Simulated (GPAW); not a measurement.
# Screening of a field by alpha-Al2Se3 ferroelectric layer monolayer

How does alpha-Al2Se3 ferroelectric layer monolayer screen a perpendicular field?

Main program and level: GPAW 26.7.0; GPAW, PAW setups; layer in a repeated cell with vacuum, relaxation of atoms and in-plane cell, in the first sound run; inputs show where later runs differ.

This is a report of a sequence of runs, with most program output left out.

## 1. Starting point

The cell holds 5 atoms: 3 Se and 2 Al. Its edges and angles: a = 3.790 Å, b = 3.790 Å, c = 20.612 Å, α = 90.0°, β = 90.0°, γ = 120.0°. Vacuum lies along c.

## 2. Relaxing the atoms

The atoms are relaxed first, since the surface dipole, and with it the work function, follows the positions of the outer layers.

File run.py:

```python
import json
import numpy as np
from ase import Atoms
from ase.filters import FrechetCellFilter
from ase.optimize import BFGS
from gpaw import GPAW, PW

slab = Atoms(
    ['Se', 'Al', 'Se', 'Al', 'Se'],
    positions=[
        [0.00000, 0.00000, 7.00000],
        [-0.00000, 2.18816, 8.26999],
        [-0.00000, 2.18816, 10.67999],
        [1.89500, 1.09408, 12.36212],
        [0.00000, 0.00000, 13.61212]],
    cell=[[3.79, 0.0, 0.0], [-1.895, 3.28224, 0.0], [0.0, 0.0, 20.6121]],
    pbc=[True, True, True])

slab.calc = GPAW(mode=PW(600), xc='PBE', kpts={'size': (9, 9, 1), 'gamma': True},
                 occupations={'name': 'fermi-dirac', 'width': 0.05}, nbands='200%',
                 convergence={'density': 1e-05}, maxiter=200,
                 symmetry={'tolerance': 1e-3}, txt='slab.txt')
result = {}
# The in-plane cell is free; stress needs a cell that repeats along all three vectors
path = []
opt = BFGS(FrechetCellFilter(slab, mask=[1, 1, 0, 0, 0, 1]), maxstep=0.2)
opt.attach(lambda: path.append((slab.get_potential_energy(), slab.positions.tolist(), slab.get_forces().tolist())))
result['relaxed'] = bool(opt.run(fmax=0.02, steps=45))
result['path'] = path
result['cell'] = slab.cell.tolist()
print('in-plane lattice', slab.cell.cellpar().round(4)[[0, 1, 5]])
energy = slab.get_potential_energy()
fermi = slab.calc.get_fermi_level()
v = slab.calc.get_electrostatic_potential().mean((0, 1)) - fermi
n = slab.calc.get_pseudo_density().mean((0, 1))
L = slab.cell[2, 2]
z = np.arange(len(v)) * L / len(v)
low, high = slab.positions[:, 2].min(), slab.positions[:, 2].max()
below, above = np.interp([low - 4.8, high + 4.8], z, v)
slopes = [np.interp(x, z, np.gradient(v, z)) for x in (low - 4.8, high + 4.8)]
eps = np.array([[slab.calc.get_eigenvalues(k, s) for k in range(len(slab.calc.get_ibz_k_points()))]
                for s in range(slab.calc.get_number_of_spins())]) - fermi
top, bottom = eps[eps < 0].max(), eps[eps > 0].min()
dipole = slab.get_dipole_moment()[2]
print(f'energy {energy:.4f} eV, Fermi level {fermi:.4f} eV, dipole {dipole:.5f} e A')
print(f'potential 4.8 A off the faces, from the Fermi level: lower {below:.4f} eV, upper {above:.4f} eV')
print(f'slope of the potential there: lower {slopes[0]:.5f}, upper {slopes[1]:.5f} eV/A')
print(f'nearest levels on the mesh: {top:.4f} and {bottom:.4f} eV')
print('magnetic moment', round(slab.get_magnetic_moment(), 3))
result.update(energy=energy, fermi=fermi, dipole=dipole, below=below, above=above, slopes=slopes, edges=[top, bottom],
              z=z.tolist(), v=v.tolist(), n=n.tolist(), positions=slab.positions.tolist(),
              forces=slab.get_forces(apply_constraint=False).tolist(), moments=slab.get_magnetic_moments().tolist())
json.dump(result, open('result.json', 'w'))
```

Run with:

```sh
OMP_NUM_THREADS=1 OPENBLAS_NUM_THREADS=1 python run.py
```

Elapsed: 7.8 min, on 1 thread of Intel Xeon Platinum 8488C (Sapphire Rapids), shared host; peak memory 0.4 GiB.

Numbers from this step:

| Item | Value |
| --- | --- |
| dipole along the normal | -0.1968 e·Å |
| levels nearest the Fermi level on the mesh | -0.8732, 0.8667 eV from the Fermi level |

The electrostatic potential energy of an electron (without an applied field's), less the Fermi level, planar mean oscillates, so the rows of the table below give means over windows of 0.5 Å about each position, cut where the curve ends. Its maxima inside the range that stand out by 2 % of the span (Å: eV): 7.90: -9.00, 9.62: 1.49, 11.51: -3.00, 12.80: -6.28, 15.80: 5.38. Its minima: 7.21: -17.1, 8.24: -9.89, 10.65: -14.5, 12.28: -8.34, 13.48: -15.0.

Electrostatic potential energy of an electron (without an applied field's), less the Fermi level, planar mean against z; means over each step:

```
z (Å)  electrostatic potential energy of an electron (without an applied field's), less the Fermi level, planar mean (eV)
  0.0                                                                                                                4.74
  0.5                                                                                                                4.69
  1.0                                                                                                                4.62
  1.5                                                                                                                4.55
  2.0                                                                                                                4.48
  2.5                                                                                                                4.41
  3.0                                                                                                                4.34
  3.5                                                                                                                4.27
  4.0                                                                                                                4.20
  4.5                                                                                                                4.12
  5.0                                                                                                                4.00
  5.5                                                                                                                3.70
  6.0                                                                                                                2.60
  6.5                                                                                                               -1.79
  7.0                                                                                                               -12.9
  7.5                                                                                                               -13.4
  8.0                                                                                                               -9.38
  8.5                                                                                                               -8.24
  9.0                                                                                                               -2.17
  9.5                                                                                                                1.17
 10.0                                                                                                               -1.57
 10.5                                                                                                               -11.5
 11.0                                                                                                               -9.15
 11.5                                                                                                               -3.47
 12.0                                                                                                               -6.62
 12.5                                                                                                               -7.35
 13.0                                                                                                               -8.49
 13.5                                                                                                               -13.4
 14.0                                                                                                               -3.28
 14.5                                                                                                                3.34
 15.0                                                                                                                5.02
 15.5                                                                                                                5.35
 16.0                                                                                                                5.37
 16.5                                                                                                                5.33
 17.0                                                                                                                5.26
 17.5                                                                                                                5.19
 18.0                                                                                                                5.12
 18.5                                                                                                                5.05
 19.0                                                                                                                4.98
 19.5                                                                                                                4.92
 20.0                                                                                                                4.85
 20.5                                                                                                                4.79
```

The pseudo valence density, planar mean oscillates, so the rows of the table below give means over windows of 0.5 Å about each position, cut where the curve ends. Its maxima inside the range that stand out by 2 % of the span (Å: e/Å³): 6.87: 0.305, 7.56: 0.377, 10.31: 0.302, 11.16: 0.340, 13.05: 0.378, 13.91: 0.300. Its minima: 7.21: 0.195, 9.10: 0.102, 10.65: 0.176, 12.20: 0.134, 13.57: 0.201.

Pseudo valence density, planar mean against z; means over each step:

```
z (Å)  pseudo valence density, planar mean (e/Å³)
  3.5                                      3.6e-5
  4.0                                      1.6e-4
  4.5                                      7.5e-4
  5.0                                     0.00340
  5.5                                      0.0155
  6.0                                      0.0660
  6.5                                       0.208
  7.0                                       0.255
  7.5                                       0.323
  8.0                                       0.269
  8.5                                       0.123
  9.0                                       0.104
  9.5                                       0.130
 10.0                                       0.235
 10.5                                       0.240
 11.0                                       0.300
 11.5                                       0.241
 12.0                                       0.150
 12.5                                       0.217
 13.0                                       0.345
 13.5                                       0.238
 14.0                                       0.258
 14.5                                       0.102
 15.0                                      0.0259
 15.5                                     0.00594
 16.0                                     0.00136
 16.5                                      3.2e-4
 17.0                                      7.4e-5
 17.5                                      1.7e-5
```

The relaxation lowered the energy of the cell by 0.143 eV (energies extrapolated to zero smearing; the optimiser's log prints free energies). The largest force left on a free atom is 0.015 eV/Å.

## 3. Plane waves, PBE

With the geometry fixed, the planar mean of the potential gives the vacuum level on each side.

This step: GPAW, PAW setups; slab in vacuum (GPAW 26.7.0).

The cell differs from the one that the last finished run ended in (c 20.612 → 20.272 Å).

run.py: that of step 2 with these lines changed.

```diff
@@ -3,4 +3,2 @@
 from ase import Atoms
-from ase.filters import FrechetCellFilter
-from ase.optimize import BFGS
 from gpaw import GPAW, PW
@@ -10,23 +8,16 @@
     positions=[
-        [0.00000, 0.00000, 7.00000],
-        [-0.00000, 2.18816, 8.26999],
-        [-0.00000, 2.18816, 10.67999],
-        [1.89500, 1.09408, 12.36212],
-        [0.00000, 0.00000, 13.61212]],
-    cell=[[3.79, 0.0, 0.0], [-1.895, 3.28224, 0.0], [0.0, 0.0, 20.6121]],
-    pbc=[True, True, True])
+        [0.00000, -0.00000, 7.00000],
+        [-0.00000, 2.18803, 8.13295],
+        [-0.00000, 2.18803, 10.46756],
+        [1.89489, 1.09402, 12.04588],
+        [0.00000, 0.00000, 13.27187]],
+    cell=[[3.78978, 0.0, 0.0], [-1.89489, 3.28205, 0.0], [0.0, 0.0, 20.2719]],
+    pbc=[True, True, False])
 
-slab.calc = GPAW(mode=PW(600), xc='PBE', kpts={'size': (9, 9, 1), 'gamma': True},
+slab.calc = GPAW(mode=PW(400), xc='PBE', kpts={'size': (9, 9, 1), 'gamma': True},
                  occupations={'name': 'fermi-dirac', 'width': 0.05}, nbands='200%',
                  convergence={'density': 1e-05}, maxiter=200,
+                 poissonsolver={'dipolelayer': 'xy'},
                  symmetry={'tolerance': 1e-3}, txt='slab.txt')
 result = {}
-# The in-plane cell is free; stress needs a cell that repeats along all three vectors
-path = []
-opt = BFGS(FrechetCellFilter(slab, mask=[1, 1, 0, 0, 0, 1]), maxstep=0.2)
-opt.attach(lambda: path.append((slab.get_potential_energy(), slab.positions.tolist(), slab.get_forces().tolist())))
-result['relaxed'] = bool(opt.run(fmax=0.02, steps=45))
-result['path'] = path
-result['cell'] = slab.cell.tolist()
-print('in-plane lattice', slab.cell.cellpar().round(4)[[0, 1, 5]])
 energy = slab.get_potential_energy()
```

Wall time 23 s (1 thread); peak memory 0.21 GiB.

Numbers from this step:

| Quantity | Value |
| --- | --- |
| dipole along the normal | -0.1205 e·Å |
| levels nearest the Fermi level on the mesh | -0.8488, 0.8446 eV from the Fermi level |
| upper work function | 5.632 eV |
| lower work function | 3.877 eV |
| upper ionisation energy | 6.481 eV |

The electrostatic potential energy of an electron (without an applied field's), less the Fermi level, planar mean oscillates, so the rows of the table below give means over windows of 1 Å about each position, cut where the curve ends. Its maxima inside the range that stand out by 2 % of the span (Å: eV): 7.7: -9.04, 9.4: 1.51, 11.3: -2.99, 12.6: -6.22, 18.5: 5.63. Its minima: 7.1: -17.0, 8.0: -9.91, 10.5: -14.6, 12.0: -8.30, 13.2: -14.9.

The electrostatic potential energy of an electron (without an applied field's), less the Fermi level, planar mean by z; means over each step:

```
z (Å)  electrostatic potential energy of an electron (without an applied field's), less the Fermi level, planar mean (eV)
    0                                                                                                                4.20
    1                                                                                                                3.88
    2                                                                                                                3.88
    3                                                                                                                3.88
    4                                                                                                                3.87
    5                                                                                                                3.71
    6                                                                                                               0.770
    7                                                                                                               -13.0
    8                                                                                                               -9.03
    9                                                                                                              -0.858
   10                                                                                                               -5.78
   11                                                                                                               -6.80
   12                                                                                                               -6.85
   13                                                                                                               -10.7
   14                                                                                                              -0.645
   15                                                                                                                5.27
   16                                                                                                                5.61
   17                                                                                                                5.63
   18                                                                                                                5.63
   19                                                                                                                5.63
   20                                                                                                                5.50
```

Pseudo valence density, planar mean against z:

```
z (Å)  pseudo valence density, planar mean (e/Å³)
 0.00                                           0
 0.63                                           0
 1.06                                           0
 1.69                                           0
 2.11                                      6.5e-7
 2.75                                      7.7e-6
 3.17                                      2.5e-5
 3.80                                      1.6e-4
 4.43                                     0.00103
 4.86                                     0.00361
 5.49                                      0.0241
 5.91                                      0.0815
 6.55                                       0.301
 6.97                                       0.192
 7.60                                       0.351
 8.24                                       0.119
 8.66                                       0.105
 9.29                                       0.123
 9.71                                       0.210
10.35                                       0.206
10.77                                       0.330
11.40                                       0.207
11.83                                       0.138
12.46                                       0.275
13.09                                       0.278
13.51                                       0.272
14.15                                       0.140
14.57                                      0.0444
15.20                                     0.00670
15.63                                     0.00189
16.26                                      2.9e-4
16.89                                      4.2e-5
17.32                                      1.2e-5
17.95                                      2.1e-6
18.37                                      7.0e-7
19.00                                           0
19.43                                           0
20.06                                           0
```

The layer is gapped, so the Fermi level lies somewhere inside the gap, set by smearing and numerics, and these work functions are no property of the material; the band edges below the vacuum level are. The potential is flat to 1.3e-4 eV/Å where it is read, so the vacuum is wide enough.

[end of part 1 of 3]

[Logs are printed without paths, hosts, clocks, repeated set-up lines and the standing remarks that a program may print on its own settings, such as how far it seeks lower states.]

[Hosts, paths, dates, database ids (printed as entryN), source tags and the programs' standing remarks are cut or masked in the printed files.]
